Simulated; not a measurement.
# Simulated STM of 1T-SnO2 on Pd(111), part 2 of 3

Aim: Tersoff-Hamann images and vacuum spectra of 1T-SnO2 on Pd(111).

Plane-wave DFT, PBE-D3(BJ), built-in PAW (the session's first sound run).

So far, work function, upper face (eV): step 2 (relaxation) 5.35.

## (3) Band densities for the images

This step: plane-wave DFT, PBE-D3(BJ), built-in PAW; Tersoff-Hamann images.

In the Tersoff-Hamann model the current follows the density of the states between the Fermi level and the bias, at the tip's place. That density is a faint tail, so the mesh is dense, empty bands are added and converged tightly, and narrow windows give the spectrum.

input.yaml reads:

```yaml
crystal:
  lattice:
    - [5.5772036004, 0.0, 0.0]
    - [-2.7886018002, 4.83, 0.0]
    - [0.0, 0.0, 27.8265320234]
  atoms:
    - { symbol: Pd, position: [0.0, 0.0, 0.3054638642] }
    - { symbol: Pd, position: [0.0, 0.5, 0.3054638642] }
    - { symbol: Pd, position: [0.5, 0.0, 0.3054638642] }
    - { symbol: Pd, position: [0.5, 0.5, 0.3054638642] }
    - { symbol: Pd, position: [0.3333333333, 0.1666666667, 0.3861743367] }
    - { symbol: Pd, position: [0.3333333333, 0.6666666667, 0.3861743367] }
    - { symbol: Pd, position: [0.8333333333, 0.1666666667, 0.3861743367] }
    - { symbol: Pd, position: [0.8333333333, 0.6666666667, 0.3861743367] }
    - { symbol: Pd, position: [0.1680201474, 0.3342032875, 0.4655433687] }
    - { symbol: Pd, position: [0.1666666667, 0.8333333333, 0.465325602] }
    - { symbol: Pd, position: [0.6657967125, 0.3338168599, 0.4655433687] }
    - { symbol: Pd, position: [0.6661831401, 0.8319798526, 0.4655433687] }
    - { symbol: Pd, position: [0.000406259, -1.71597e-05, 0.5452746882] }
    - { symbol: Pd, position: [1.71597e-05, 0.5004234187, 0.5452746882] }
    - { symbol: Pd, position: [0.4995765813, -0.000406259, 0.5452746882] }
    - { symbol: Pd, position: [0.5, 0.5, 0.5474519898] }
    - { symbol: O, position: [0.5, 0.5, 0.6342141572] }
    - { symbol: O, position: [0.8333333333, 0.1666666667, 0.6352194911] }
    - { symbol: O, position: [0.1666666667, 0.8333333333, 0.635289653] }
    - { symbol: Sn, position: [0.5000149806, 0.1662079713, 0.6723916749] }
    - { symbol: Sn, position: [0.8337920287, 0.8338070093, 0.6723916749] }
    - { symbol: Sn, position: [0.1661929907, 0.4999850194, 0.6723916749] }
    - { symbol: O, position: [0.5000304063, 0.8317991084, 0.7084693002] }
    - { symbol: O, position: [0.8317687022, 0.4999695937, 0.7084693002] }
    - { symbol: O, position: [0.1682008916, 0.1682312978, 0.7084693002] }
kpoints:
  mp_grid: { grid: [12, 12, 1] }
hamiltonian:
  xc: pbe
  dispersion: d3bj
scf:
  occupations: { method: fermi_dirac, width: 0.05 }
  convergence: { dr2_threshold: 1.0e-09 }
  n_extra_bands: 46
efield:
  axis: 3
  dipole_correction: true
  ramp_position: 0.97
  ramp_width: 0.06
output:
  band_densities:
    - { e_range: [-0.2, 0] }
    - { e_range: [-0.7, 0] }
    - { e_range: [-1.5, 0] }
    - { e_range: [0, 0.2] }
    - { e_range: [0, 0.7] }
    - { e_range: [0, 1.5] }
    - { e_range: [-2.0, -1.8] }
    - { e_range: [-1.8, -1.6] }
    - { e_range: [-1.6, -1.4] }
    - { e_range: [-1.4, -1.2] }
    - { e_range: [-1.2, -1.0] }
    - { e_range: [-1.0, -0.8] }
    - { e_range: [-0.8, -0.6] }
    - { e_range: [-0.6, -0.4] }
    - { e_range: [-0.4, -0.2] }
    - { e_range: [0.2, 0.4] }
    - { e_range: [0.4, 0.6] }
    - { e_range: [0.6, 0.8] }
    - { e_range: [0.8, 1.0] }
    - { e_range: [1.0, 1.2] }
    - { e_range: [1.2, 1.4] }
    - { e_range: [1.4, 1.6] }
    - { e_range: [1.6, 1.8] }
    - { e_range: [1.8, 2.0] }
  band_residual_tolerance: 0.0001
  dos: { projected: true, e_range: [-5, 4] }
  write_potential: true
  write_density: true
  volumetric_format: npy
```

Command:

```bash
> dft run input.yaml --threads 4 --pin off --max-ram 12288MiB --backend cpu --events-out ev --progress --plain --runs-dir out
```

Numbers of over 12 decimals in the logs are rounded to 6 here.

The program printed:

```text
[...]
Crystal: 25 atoms, lattice volume = 749.588 Å³
Basis set: ecut = 420 eV, 14733 PW (Γ)
Bands: 229, of which v1, the nominal top of the filled ones, is band 183 counted from 1 (182 counted from 0)
Symmetry: 3 space group operations
[...]
k-points: 26 of 144 (time reversal used)
[...]
SCF iter   1: F=—  HF=-133047.042034 eV  |F-HF|=—  |Δ(HF+E_count)|=         —  Δρ=1.39e-2  dr2=1.78e1  ethr=1.77e-3  p=-0.079 e·Å  D=-1.90e-2 V/Å  ΔV_dip=0.53 eV  dr2_dipole=6.47e0  V_vac-E_F(+/−)=5.38/4.85 eV  ⟨swp⟩=7.9  Hψ=25923  notcnv=0  defer=346
[...]
SCF iter  15: F=-133046.879144 eV  HF=-133046.879144 eV  |F-HF|=4.07e-10  |Δ(HF+E_count)|=  7.86e-10  Δρ=2.06e-7  dr2=7.34e-10  ethr=1.00e-12  p=-0.020 e·Å  D=-4.93e-3 V/Å  ΔV_dip=0.14 eV  dr2_dipole=5.72e-14  V_vac-E_F(+/−)=5.39/5.25 eV  ⟨swp⟩=21.0  Hψ=30915  notcnv=0
SCF 1 converged in 15 iterations: F = -133046.879144 eV  dr2 = 7.34e-10
[...]
SCF converged after 15 iterations
Free energy (F): -133046.879144 eV
[...]
Internal energy: -133046.533294 eV  (E = F + TS)
E sigma→0 (E₀):  -133046.706219 eV
Entropy (-TS):   -0.345850 eV (-13.834 meV/atom)
Fermi energy:    5.084367 eV
Dipole field:    D = -0.004934 V/Å  (p = -0.020439 e·Å, saw-weighted, corrected)
Work function:   Φ+ = 5.3857 eV   Φ− = 5.2484 eV
[...]
--- Band table (eV; the first three rows and the last of 26) ---
  k-point 0: bands = [... 179 lower, 5.1743, 5.1743, 5.3292, 5.3292, 5.3467, 5.3819, 5.3819, 5.3873, ... 42 higher]
  k-point 1: bands = [... 179 lower, 5.1404, 5.1446, 5.2588, 5.2595, 5.2914, 5.3169, 5.3183, 5.3412, ... 42 higher]
  k-point 2: bands = [... 179 lower, 5.0610, 5.0941, 5.0994, 5.1481, 5.2432, 5.2607, 5.2639, 5.3312, ... 42 higher]
  k-point 25: bands = [... 179 lower, 4.8784, 4.8870, 4.9012, 4.9026, 4.9088, 4.9261, 4.9356, 5.0780, ... 42 higher]
--- Band densities, each state counted as filled ---
  window                                       electrons  max residual (eV)  cut levels
  e_range: [-0.2, 0]                           10.500000             3.2e-6           0
  e_range: [-0.7, 0]                           27.819444             3.2e-6           0
  e_range: [-1.5, 0]                           55.222222             3.2e-6           0
  e_range: [0, 0.2]                             6.319444             2.9e-5           0
  e_range: [0, 0.7]                             8.819444             3.5e-5           0
  e_range: [0, 1.5]                            12.583333             3.5e-5           0
  e_range: [-2, -1.8]                           6.305556             1.5e-6           0
  e_range: [-1.8, -1.6]                         5.611111             1.5e-6           0
  e_range: [-1.6, -1.4]                         7.486111             1.9e-6           0
  e_range: [-1.4, -1.2]                         6.986111             1.7e-6           0
  e_range: [-1.2, -1]                           5.416667             1.9e-6           0
  e_range: [-1, -0.8]                           7.277778             1.5e-6           0
  e_range: [-0.8, -0.6]                         8.125000             1.5e-6           0
  e_range: [-0.6, -0.4]                         6.819444             1.9e-6           0
  e_range: [-0.4, -0.2]                         6.750000             2.0e-6           0
  e_range: [0.2, 0.4]                           0.916667             3.0e-5           0
  e_range: [0.4, 0.6]                           1.166667             3.3e-5           0
  e_range: [0.6, 0.8]                           0.750000             3.5e-5           0
  e_range: [0.8, 1]                             1.000000             3.4e-5           0
  e_range: [1, 1.2]                             0.513889             2.9e-5           0
  e_range: [1.2, 1.4]                           1.666667             2.3e-5           0
  e_range: [1.4, 1.6]                           1.222222             1.6e-5           0
  e_range: [1.6, 1.8]                           0.777778             9.9e-6           0
  e_range: [1.8, 2]                             0.875000             1.1e-5           0
```

Run time: 3.1 min. Hardware: 4 threads of Intel Xeon Platinum 8375C at 2.90GHz (Ice Lake), shared host; peak memory 6.4 GiB; 12 min of CPU time.

The column dr2 measures how far the density is from self-consistency, as an energy; F and HF (Harris–Foulkes) agree once it is small.

This step gave:

```
energy at zero smearing        : -133046.7062 eV
work function, upper face      : 5.386 eV
work function, lower face      : 5.248 eV
dipole along the normal        : -0.02044 e·Å
decay constant at -0.2 V       : 1.208 Å⁻¹
decay constant at -0.7 V       : 1.223 Å⁻¹
decay constant at -1.5 V       : 1.242 Å⁻¹
decay constant at +0.2 V       : 1.188 Å⁻¹
decay constant at +0.7 V       : 1.162 Å⁻¹
decay constant at +1.5 V       : 1.134 Å⁻¹
step between the vacuum levels : 0.1373 eV
```

Tip height over the top atom over a1 and a2. Constant current at the density 1.063e-06 e/Å^3, sample bias +0.2 V.

Ten even steps from '0' (3.471 Å) to '9' (3.525 Å):
```
66554345678887544455
55433345789987544445
44322356899986544444
43323457999875444444
54333567888754334555
55444567776533345566
65544556554222346777
76544554432112457898
76544443210013578998
75444332100024689998
65444332100125789987
54444432211235788875
34455554322345677654
34567765433345555433
45788875443444443222
57899876544444322123
68999875544443321124
78999765444554322235
78887654455655432345
77765544567776543356
```
Columns: a1 from 0 to 0.95; rows upwards: a2 from 0 to 0.95.

Tip height over the top atom over a1 and a2. Constant current at the density 3.920e-06 e/Å^3, sample bias +0.7 V.

Ten even steps from '_' (3.476 Å) to '@' (3.522 Å):
```
++++++==--::--==++##%%%%%%**++========++
====--::..::--++##%%@@@@%%##**========++
----::....::==**%%@@@@@@%%##++==========
--::......--++##%%@@@@%%##**++==========
==--::::::==++##%%@@%%##**====--====++==
++==------==**######**++==----==++++**++
**++==--==++++****++==--::::--++**######
##++========++++==--::....::==**##%%%%%%
##++++========--::..____..--++##@@@@@@%%
**++======----::..______::==**%%@@@@@@%%
++==========--::..____..--++##%%@@@@%%##
========++====--::....::==**##%%%%%%**++
--====++****++==--::::--==**####****++--
--==**######**++==----==++++**++==----::
--++##%%%%%%##**++==--========--::::..::
==**%%@@@@@@##**++==========--::......::
**%%@@@@@@%%##++==========--::......::--
**%%@@@@%%##**++==========----::....--++
##%%%%%%##++======++++++++++--::::::--++
**####**++==----==++**##****==------==++
```
Columns: a1 from 0 to 0.95; rows upwards: a2 from 0 to 0.95.

Tip height over the top atom over a1 and a2. Constant current at the density 9.984e-06 e/Å^3, sample bias +1.5 V.

Ten even steps from '_' (3.472 Å) to '@' (3.526 Å):
```
++++==--::::::--++##%%%%##**++========++
==--::......::==**%%@@@@%%##**++========
--::..____..--++%%@@@@@@%%##++==========
--::..__..::==##%%@@@@@@##**++==========
--::....::--++##%%@@%%##**++======++++==
==--::::--==**######**++==----==++****++
++==----==++******++==--::::--++**######
**++======++++++==--::....::==**##%%%%%%
##++==========--::..____..--++##@@@@@@%%
**++========--::..______::==**%%@@@@@@%%
++==========--::..____..--++##@@@@@@%%##
========++++==--::....::==**##%%%%##**++
--==++++****++==--::::--++**####**++==--
--==**######**++==----==++++**++==--::::
--++##%%@@%%##**++========++==--::....::
==**%%@@@@@@##**++==========--::..__..::
++##@@@@@@%%##**++========--::..____..--
**%%@@@@%%##**++==========--::......::==
##%%%%%%##++========++++++==--::::::--++
**##**++==------==++**##**++==------==++
```
Columns: a1 from 0 to 0.95; rows upwards: a2 from 0 to 0.95.

Tip height over the top atom over a1 and a2. Constant current at the density 2.475e-06 e/Å^3, sample bias -0.7 V.

Values in Å, 12 rows by 16 columns, each cell a mean:
```
3.501 3.499 3.495 3.490 3.489 3.494 3.503 3.512 3.519 3.518 3.512 3.504 3.496 3.494 3.496 3.499
3.494 3.490 3.486 3.485 3.490 3.500 3.512 3.520 3.523 3.519 3.512 3.502 3.495 3.493 3.494 3.496
3.494 3.489 3.486 3.487 3.496 3.506 3.516 3.520 3.518 3.511 3.503 3.496 3.493 3.494 3.497 3.497
3.502 3.496 3.493 3.493 3.500 3.506 3.509 3.507 3.501 3.495 3.490 3.490 3.496 3.503 3.507 3.507
3.508 3.501 3.496 3.495 3.497 3.498 3.496 3.492 3.485 3.483 3.486 3.494 3.506 3.515 3.518 3.516
3.508 3.500 3.495 3.493 3.492 3.490 3.486 3.480 3.476 3.480 3.490 3.502 3.516 3.522 3.523 3.518
3.500 3.495 3.494 3.495 3.494 3.491 3.485 3.480 3.480 3.487 3.498 3.510 3.519 3.520 3.516 3.508
3.493 3.496 3.500 3.504 3.503 3.499 3.492 3.487 3.487 3.493 3.501 3.507 3.510 3.507 3.501 3.496
3.494 3.503 3.511 3.516 3.514 3.507 3.499 3.493 3.492 3.494 3.498 3.499 3.496 3.492 3.488 3.488
3.503 3.515 3.522 3.523 3.517 3.509 3.500 3.495 3.493 3.494 3.494 3.491 3.486 3.483 3.484 3.490
3.510 3.518 3.521 3.519 3.510 3.502 3.497 3.495 3.497 3.498 3.496 3.492 3.486 3.485 3.488 3.497
3.510 3.513 3.511 3.506 3.498 3.495 3.496 3.501 3.506 3.507 3.504 3.498 3.492 3.490 3.494 3.501
```
Columns: a1 from 0 to 0.95; rows upwards: a2 from 0 to 0.95.

Density over a1 and a2. Constant height 3.5 Å over the top atom, sample bias +0.7 V.

Values in units of 1e-6 e/Å³, 12 rows by 16 columns, each cell a mean:
```
3.9 3.9 3.9 3.8 3.8 3.9 3.9 4.0 4.1 4.1 4.0 4.0 3.9 3.9 3.9 3.9
3.9 3.8 3.8 3.8 3.8 3.9 4.0 4.1 4.1 4.1 4.0 3.9 3.9 3.9 3.9 3.9
3.9 3.8 3.8 3.8 3.9 4.0 4.1 4.1 4.1 4.0 4.0 3.9 3.9 3.9 3.9 3.9
3.9 3.9 3.9 3.9 3.9 4.0 4.0 4.0 3.9 3.9 3.8 3.9 3.9 4.0 4.0 4.0
4.0 3.9 3.9 3.9 3.9 3.9 3.9 3.9 3.8 3.8 3.8 3.9 4.0 4.0 4.1 4.1
4.0 3.9 3.9 3.9 3.9 3.9 3.8 3.8 3.7 3.8 3.8 3.9 4.1 4.1 4.1 4.1
3.9 3.9 3.9 3.9 3.9 3.8 3.8 3.8 3.8 3.8 3.9 4.0 4.1 4.1 4.1 4.0
3.9 3.9 3.9 4.0 4.0 3.9 3.9 3.8 3.8 3.9 3.9 4.0 4.0 4.0 3.9 3.9
3.9 3.9 4.0 4.1 4.0 4.0 3.9 3.9 3.9 3.9 3.9 3.9 3.9 3.8 3.8 3.8
3.9 4.0 4.1 4.1 4.1 4.0 3.9 3.9 3.9 3.9 3.9 3.8 3.8 3.8 3.8 3.8
4.0 4.1 4.1 4.1 4.0 3.9 3.9 3.9 3.9 3.9 3.9 3.8 3.8 3.8 3.8 3.9
4.0 4.0 4.0 4.0 3.9 3.9 3.9 3.9 4.0 4.0 3.9 3.9 3.8 3.8 3.9 3.9
```
Columns: a1 from 0 to 0.95; rows upwards: a2 from 0 to 0.95.

Table of local density of states 4 A over the top atom by energy, zero at the Fermi level; values in e/(Å³ eV):

```csv
energy (eV),mean over the cell,over O (atom 23),over Sn (atom 20)
-1.90,5.6e-8,7.1e-8,5.0e-8
-1.70,1.0e-7,1.2e-7,1.0e-7
-1.50,2.2e-7,2.4e-7,2.1e-7
-1.30,9.0e-8,1.0e-7,8.6e-8
-1.10,9.5e-8,1.1e-7,9.0e-8
-0.90,4.2e-7,4.4e-7,4.1e-7
-0.70,1.3e-6,1.3e-6,1.3e-6
-0.50,1.2e-6,1.2e-6,1.1e-6
-0.30,1.4e-6,1.5e-6,1.4e-6
-0.10,1.0e-6,1.0e-6,9.9e-7
0.10,1.6e-6,1.7e-6,1.6e-6
0.30,9.2e-7,9.4e-7,9.1e-7
0.50,2.5e-6,2.6e-6,2.5e-6
0.70,1.2e-6,1.3e-6,1.2e-6
0.90,3.6e-6,3.7e-6,3.6e-6
1.10,1.3e-6,1.4e-6,1.3e-6
1.30,4.9e-6,5.1e-6,4.9e-6
1.50,2.5e-6,2.7e-6,2.5e-6
1.70,4.1e-6,4.4e-6,4.0e-6
1.90,4.7e-6,5.0e-6,4.6e-6
```

States from -0.7 to 0 eV. Planar mean of the window's density against height over the top atom:

```csv
height over the top atom (Å),planar mean of the window's density (e/Å³)
1.50,2.4e-4
1.75,1.4e-4
2.00,8.2e-5
2.25,4.7e-5
2.50,2.7e-5
2.75,1.5e-5
3.00,8.2e-6
3.25,4.5e-6
3.50,2.5e-6
3.75,1.3e-6
4.00,7.3e-7
4.25,3.9e-7
4.50,2.1e-7
4.75,1.2e-7
5.00,6.2e-8
5.25,3.4e-8
5.50,1.8e-8
5.75,9.8e-9
6.00,5.3e-9
6.25,2.9e-9
6.50,1.6e-9
6.75,8.7e-10
```

Projected DOS per atom over height of the atomic layer and energy from the Fermi level. Layers: Pd4 Pd4 Pd4 Pd4 O3 Sn3 O3 from below.

Ten even steps from '0' (0.01 states/eV) to '9' (2.95 states/eV), each cell a mean:
```
0000010
0000000
0000010
0000121
0000020
0000000
0000000
0000000
0000000
5665000
8777000
8558000
7557000
7557000
9558000
9888000
5675000
4553204
5556609
4655304
2883202
1441403
```
Columns: height of the atomic layer (Å) from 8.5 to 19.7 (not evenly spaced); rows upwards: energy from the Fermi level (eV) from -4.97 to 3.92.

Band density in the ca plane at fractional y = 0.500, with atoms of Pd and O and Sn within 0.2 Å of it.

Values in Å⁻³, 8 rows by 16 columns, each cell a mean:
```
0.01 0.00 0.01 0.01 0.10 0.18 0.02 0.00 0.00 0.00 0.00 0.00 0.00 0.00 0.00 0.00
0.05 0.02 0.04 0.03 0.01 0.02 0.00 0.00 0.00 0.01 0.00 0.00 0.00 0.00 0.00 0.00
0.03 0.01 0.03 0.02 0.02 0.04 0.00 0.00 0.00 0.00 0.00 0.00 0.00 0.00 0.00 0.00
0.00 0.00 0.00 0.00 0.18 0.30 0.03 0.03 0.01 0.00 0.00 0.00 0.00 0.00 0.00 0.00
0.01 0.00 0.01 0.01 0.10 0.21 0.02 0.01 0.00 0.00 0.00 0.00 0.00 0.00 0.00 0.00
0.05 0.02 0.04 0.03 0.01 0.02 0.00 0.00 0.00 0.00 0.00 0.00 0.00 0.00 0.00 0.00
0.04 0.01 0.03 0.02 0.02 0.04 0.01 0.00 0.00 0.00 0.00 0.00 0.00 0.00 0.00 0.00
0.00 0.00 0.00 0.00 0.14 0.23 0.02 0.00 0.00 0.00 0.00 0.00 0.00 0.00 0.00 0.00
```
Columns run along c (16.0 Å, from fractional 0.37 to 0.94 of the cell), rows up along a (5.6 Å). Atoms in or near the plane, at fractional coordinates: Pd at (0.55, 0.00), Pd at (0.55, 0.50), O at (0.63, 0.50), Sn at (0.67, 0.17), O at (0.71, 0.83).

Band density in the ca plane at fractional y = 0.500, with atoms of Pd and O and Sn within 0.2 Å of it.

Ten steps, logarithmic in the rise over the least value, from '0' (0.0 Å⁻³) to '9' (1.1 Å⁻³), each cell a mean:
```
11111111111589986421100001111000000000000000
23321123321357765321000012321000000000000000
45542245542134433211000013421000000000000000
56642246653112222110000012211000000000000000
45542245542124442110000000100000000000000000
23321123321357765211211110000000000000000000
11111111112479997413432111000000000000000000
11110111112589997413543111000000000000000000
12221122221468876312322111000000000000000000
34432234432235653211111111000000000000000000
45542246643112322110011111100000000000000000
45542245642122322111111000110000000000000000
34432234432246654211110000110000000000000000
12221122211478886421111001100000000000000000
11111011112589997421111110000000000000000000
```
Columns run along c (16.0 Å, from fractional 0.37 to 0.94 of the cell), rows up along a (5.6 Å). Atoms in or near the plane, at fractional coordinates: Pd at (0.55, 0.00), Pd at (0.55, 0.50), O at (0.63, 0.50), Sn at (0.67, 0.17), O at (0.71, 0.83).

Band density in the ca plane at fractional y = 0.500, with atoms of Pd and O and Sn within 0.2 Å of it.

Ten steps, logarithmic in the rise over the least value, from '0' (0.0 Å⁻³) to '9' (2.2 Å⁻³), each cell a mean:
```
11211112112489996421000001110000000000000000
23332123321367775311000012321000000000000000
45542245542234443210000013321000000000000000
56543245653122222110000001210000000000000000
45542245542234443210000000000000000000000000
23321123322357775211111100000000000000000000
11211112112479996312432110000000000000000000
11111011112489997313543110000000000000000000
12221122211368886311321110000000000000000000
34432234432245654210111110000000000000000000
45542245653122332110001000000000000000000000
45542245653123332111010000000000000000000000
34432234432246654211110000000000000000000000
12221122211478886321010000000000000000000000
11111011112589996421000000000000000000000000
```
Columns run along c (16.0 Å, from fractional 0.37 to 0.94 of the cell), rows up along a (5.6 Å). Atoms in or near the plane, at fractional coordinates: Pd at (0.55, 0.00), Pd at (0.55, 0.50), O at (0.63, 0.50), Sn at (0.67, 0.17), O at (0.71, 0.83).

By hand: a state at energy E under a flat barrier decays with κ = 0.512 √(barrier in eV) Å⁻¹. For the window at +0.2 V the mean barrier is 5.39 − (+0.10) = 5.29 eV, so κ = 1.18 Å⁻¹ for states at the zone centre; the fit gives 1.19 Å⁻¹. The two agree.

Over the biases and setpoints the corrugation runs from 0.047 to 0.066 Å.

(Continued in part 3 of 3.)

[Logs are printed without paths, hosts, clocks, repeated set-up lines and the standing remarks that a program may print on its own settings, such as how far it seeks lower states.]

[Hosts, paths, dates, database ids (printed as entryN), source tags and the programs' standing remarks are cut or masked in the printed files.]
